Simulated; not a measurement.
# Quasiparticle gap of SnGe (honeycomb monolayer), part 2 of 2

Wanted: the gap of SnGe (honeycomb monolayer) with a many-body correction, and the time that it takes.

PBEsol, then G0W0 on it, plane waves, PAW. Known limits of the many-body steps: finite bands, screening cutoff and k mesh; no spin-orbit coupling in G0W0; screening cutoff under 40 eV in some runs.

So far. Step 2 (The PBEsol band structure): Over mesh and path the gap is 0.198 eV, direct, at k = (0.333, 0.333, 0.000). The program's warnings for this run: xc potential rough in thin density. Step 3 (G0W0 on the 6×6×1 mesh): Over 6 of 7 irreducible mesh points the G0W0 gap is 0.238 eV, direct, at k = (0.333, 0.333, 0.000). The PBEsol gap of this run on the mesh is 0.198 eV. The two states that bound the G0W0 gap lie that far apart at the start, so the correction of the gap is 0.238 − 0.198 = +0.040 eV.

In doubt: masses and optical values from hybrid runs of this build are listed as unsure (in some of the runs), which bears on the screening that GW takes from such a start.

### Step 4. Spin-orbit coupling

This run has two-component orbitals with spin-orbit coupling.

This step: DFT, PBEsol with spin-orbit coupling, plane waves, PAW; PAW set soft_1.

Contents of input.yaml:

```yaml
crystal:
  lattice:
    - [4.3015682182, 0.0, 0.0]
    - [-2.1507841091, 3.725267353, 0.0]
    - [0.0, 0.0, 24.7]
  atoms:
    - { symbol: Sn, position: [0.3333333333, 0.6666666667, 0.484847451] }
    - { symbol: Ge, position: [0.6666666667, 0.3333333333, 0.515152549] }
  periodic: [true, true, false]
kpoints:
  mp_grid: { grid: [6, 6, 1] }
  band_path:
    path:
      - [0, 0, 0]
      - [0.5, 0, 0]
      - [0.3333333333333, 0.3333333333333, 0]
      - [0, 0, 0]
    npoints: 10
hamiltonian:
  xc: pbesol
  pseudopotentials: { kind: paw_fr, paw: { folder: soft_1 }, xc_functional: pbe }
scf:
  occupations: { method: fermi_dirac, width: 0.02 }
  n_extra_bands: 8
magnetization:
  noncollinear: true
  spin_orbit: true
output:
  eigenvalues: true
  write_density: true
  write_potential: true
  elf: true
  volumetric_format: npy
```

Command:

```bash
$ dft run input.yaml --threads 8 --pin off --max-ram 17510MiB --backend cpu --events-out ev --progress --plain --runs-dir out
```

Numbers of over 12 decimals in the logs are rounded to 6 here.

The program printed:

```text
[...]
non-collinear run that drives no moment, with spin-orbit: no starting moment large enough to seed its density (crystal.atoms[].spin), no starting occupations that ask for one, no magnetisation constraint and no magnetic field, so the semilocal B_xc is pinned to zero
Crystal: 2 atoms, lattice volume = 395.805 Å³
Basis set: ecut = 420 eV, 7673 PW (Γ)
Bands: 36, of which v1, the nominal top of the filled ones, is band 28 counted from 1 (27 counted from 0)
Symmetry: 6 space group operations + 6 with time reversal
[...]
k-points: 7 of 36 (time reversal used)
Projection manifold: j_resolved (fully-relativistic pseudo-atomic orbitals)
[...]
SCF iter   1: F=—  HF=-10204.559940 eV  |F-HF|=—  |Δ(HF+E_count)|=         —  Δρ=1.05e-2  dr2=7.79e-1  dr2_m=0.00e0 (ungated)  ethr=2.72e-3  |M|=0.00e0 ∫|m|=0.00e0 μB  |m|>n=0.0e0 m-floor=0.0e0 τ_xc=0.0e0  β_m=0.30  ⟨swp⟩=1.3  Hψ=2213  notcnv=0
[...]
spin=Noncollinear: Resta preconditioning applied to the charge; magnetization (m_x, m_y, m_z) channels mix plain (no charge-response kernel on spin).
SCF iter   2: F=—  HF=-10204.412440 eV  |F-HF|=—  |Δ(HF+E_count)|=   1.47e-1  Δρ=6.73e-3  dr2=2.44e-1  dr2_m=0.00e0 (ungated)  ethr=2.72e-3  |M|=0.00e0 ∫|m|=0.00e0 μB  |m|>n=0.0e0 m-floor=0.0e0 τ_xc=0.0e0  β_m=0.41  ⟨swp⟩=3.3  Hψ=528  notcnv=0  defer=6
[...]
SCF iter   8: F=-10204.346613 eV  HF=-10204.346613 eV  |F-HF|=7.43e-8  |Δ(HF+E_count)|=   6.51e-7  Δρ=3.23e-6  dr2=4.38e-8  dr2_m=0.00e0 (ungated)  ethr=3.57e-10  |M|=0.00e0 ∫|m|=0.00e0 μB  |m|>n=0.0e0 m-floor=0.0e0 τ_xc=0.0e0  ⟨swp⟩=19.6  Hψ=1429  notcnv=0
SCF 1 converged in 8 iterations: F = -10204.346613 eV  dr2 = 4.38e-8
[...]
SCF converged after 8 iterations
Magnetization: |M| = 0.0000 μB,  M = (+0.0000, +0.0000, +0.0000) μB
Absolute magnetization: 0.0000 μB (∫|m|)
  site 0: m = (+0.0000, +0.0000, +0.0000) μB, |m| = 0.0000 μB  (R = 1.07 Å)
  site 1: m = (+0.0000, +0.0000, +0.0000) μB, |m| = 0.0000 μB  (R = 1.07 Å)
Free energy (F): -10204.346613 eV
[...]
Internal energy: -10204.346392 eV  (E = F + TS)
E sigma→0 (E₀):  -10204.346503 eV
Entropy (-TS):   -0.000221 eV (-0.111 meV/atom)
Fermi energy:    -4.396215 eV
[...]
--- Band table (eV; the first three rows and the last of 7) ---
  k-point 0: bands = [... 24 lower, -4.8859, -4.8859, -4.5580, -4.5580, -4.0221, -4.0221, -2.1522, -2.1522, ... 4 higher]
  k-point 1: bands = [... 24 lower, -6.2787, -6.1695, -5.2142, -5.1951, -2.6559, -2.6489, -2.1372, -2.0679, ... 4 higher]
  k-point 2: bands = [... 24 lower, -6.1043, -5.9968, -5.8972, -5.8470, -3.2002, -3.1257, -2.4648, -2.4410, ... 4 higher]
  k-point 6: bands = [... 24 lower, -7.7915, -7.6727, -4.5504, -4.4764, -4.3108, -4.2895, -0.3684, -0.3468, ... 4 higher]
  ° read free of the cell's end (the report's vacuum.weakly_bound_levels)
```

It took 12 s on 8 threads of Arm Neoverse V2, shared host; peak memory 1.7 GiB.

Numbers from this step:

| Quantity | Value |
| --- | --- |
| filled bands | 28 |
| gap | 0.1656 eV |
| valence top at | K |
| conduction bottom at | K |
| least direct gap | 0.1656 eV |
| cell height | 24.7 Å |
| thickness between outer atoms | 0.7485 Å |
| ionisation potential (top face) | 4.620 eV |
| electron affinity (top face) | 4.455 eV |

Over mesh and path the gap is 0.166 eV, direct, at k = (0.333, 0.333, 0.000). PBEsol+SOC against PBEsol: 0.166 − 0.198 = −0.032 eV, with the same mesh, set of files (read in its fully relativistic form for the spin-orbit run) and cutoff, and both edges at the same k points. The program's warnings for this run: xc potential rough in thin density.

### Step 5. Side by side

Each gap is the least one over the points named; times are wall times on shared hosts, not benchmarks. A G0W0 time includes the run's own self-consistent start. Rows marked * are further runs, not shown as steps, whose inputs differ from the G0W0 step on the same start in the columns given; solver thresholds can differ too. Rows marked ? have an edge level that the program doubts.

```csv
level,mesh,"files, cutoff","bands summed, screening",points,gap (eV),valence top,conduction bottom,least direct gap (eV),time
PBEsol,6×6×1,"soft_1 PAW, 420 eV",-,mesh and path,0.198,"(0.333, 0.333, 0.000)","(0.333, 0.333, 0.000)",0.198,2.4 s
PBEsol+SOC,6×6×1,"soft_1 PAW, 420 eV",-,mesh and path,0.166,"(0.333, 0.333, 0.000)","(0.333, 0.333, 0.000)",0.166,12 s
G0W0@PBEsol*?,6×6×1,"soft_1 PAW, 420 eV","140, 27 eV",6 of 7 irreducible mesh points,0.220,"(0.333, 0.333, 0.000)","(0.333, 0.333, 0.000)",0.220,15 s
G0W0@PBEsol*?,6×6×1,"soft_1 PAW, 420 eV","370, 54 eV",6 of 7 irreducible mesh points,0.238,"(0.333, 0.333, 0.000)","(0.333, 0.333, 0.000)",0.238,79 s
G0W0@PBEsol?,6×6×1,"soft_1 PAW, 420 eV","781, 90 eV",6 of 7 irreducible mesh points,0.238,"(0.333, 0.333, 0.000)","(0.333, 0.333, 0.000)",0.238,6.4 min
G0W0@PBEsol*,3×3×1,"soft_1 PAW, 420 eV","370, 54 eV",all 3 irreducible mesh points,−0.013,"(0.333, 0.333, 0.000)","(0.333, 0.333, 0.000)",−0.013,22 s
```

### Step 6. Results

| Quantity | Value |
| --- | --- |
| PBEsol gap over mesh and path | 0.198 eV, direct, at k = (0.333, 0.333, 0.000) |
| G0W0@PBEsol gap over 6 of 7 irreducible mesh points | 0.238 eV, direct, at k = (0.333, 0.333, 0.000) |
| PBEsol+SOC gap over mesh and path | 0.166 eV |
| GW settings | 6×6×1 mesh, 767 empty bands, screening to 90 eV, PAW set soft_1 files |
| known limits | finite bands, screening cutoff and k mesh; no spin-orbit coupling in G0W0; screening cutoff under 40 eV in some runs |

**Reading.** Over 6 of 7 irreducible mesh points the G0W0 gap is 0.238 eV, direct, at k = (0.333, 0.333, 0.000). The PBEsol gap of this run on the mesh is 0.198 eV. The two states that bound the G0W0 gap lie that far apart at the start, so the correction of the gap is 0.238 − 0.198 = +0.040 eV. The valence state moves by −4.625 − (−4.501) = −0.124 eV and the conduction state by −4.388 − (−4.303) = −0.085 eV, on the run's own scale; how far single levels stand from their limit in bands is not shown. Both edges that PBEsol shows over mesh and path lie at k points where levels were corrected. Levels at other points were not corrected, so a lower G0W0 gap elsewhere in the zone is not ruled out. From 140 bands and 27 eV to 781 bands and 90 eV the gap moves by 0.238 − 0.220 = +0.018 eV (rung by rung 0.220, 0.238, 0.238 eV); bands and screening cutoff rise together, so their parts are not told apart. An edge row is in doubt in the runs with 140, 370 and 781 bands, so no limit is drawn and it is not known. With the 3×3×1 mesh in place of the 6×6×1 mesh and all else as in the G0W0@PBEsol row with 370 bands, the gap differs by −0.013 − 0.238 = −0.251 eV, and that of the start by 0.054 − 0.198 = −0.144 eV. The program doubts an edge level of G0W0@PBEsol with 370 bands (6×6×1, soft_1 PAW). G0W0 on other starts in this series, not shown as steps and not all at these settings: 0.336 eV on HSE06 (6×6×1, soft_1 PAW, 370 bands, 54 eV). The program doubts an edge level of G0W0@HSE06 with 370 bands (6×6×1, soft_1 PAW). PBEsol+SOC against PBEsol: 0.166 − 0.198 = −0.032 eV, with the same mesh, set of files (read in its fully relativistic form for the spin-orbit run) and cutoff, and both edges at the same k points. What spin-orbit coupling does to the G0W0 levels was not computed, so no sum with the G0W0 gap is formed. For the G0W0 step: the program marks 24 of the 24 corrected levels as in doubt (Z under floor), among them the valence top and conduction bottom. The G0W0 runs are scalar-relativistic. G0W0 is shown with one set of atomic data (soft_1 PAW), so the error from the files is not known here. A screening cutoff under 40 eV is crude: G0W0@PBEsol with 140 bands at 27 eV. Failed or unusable runs on PBEsol in this series, left out of the table: G0W0@PBEsol (6×6×1 mesh, soft_1 PAW files, 420 eV, 1409 empty bands) reached its time limit after 25 min.

[Paths, hosts, dates, memory and timing lines, banners, echoed tables and standing remarks are left out of the program output.]

[Logs are printed without paths, hosts, clocks, repeated set-up lines and the standing remarks that a program may print on its own settings, such as how far it seeks lower states.]

[Runs of the session that timed out or met a known fault of the program may be left out.]

[Cells called generated may have been cut or substituted from an entry of the Crystallography Open Database or the Materials Project.]

[Hosts, paths, dates, database ids (printed as entryN), source tags and the programs' standing remarks are cut or masked in the printed files.]
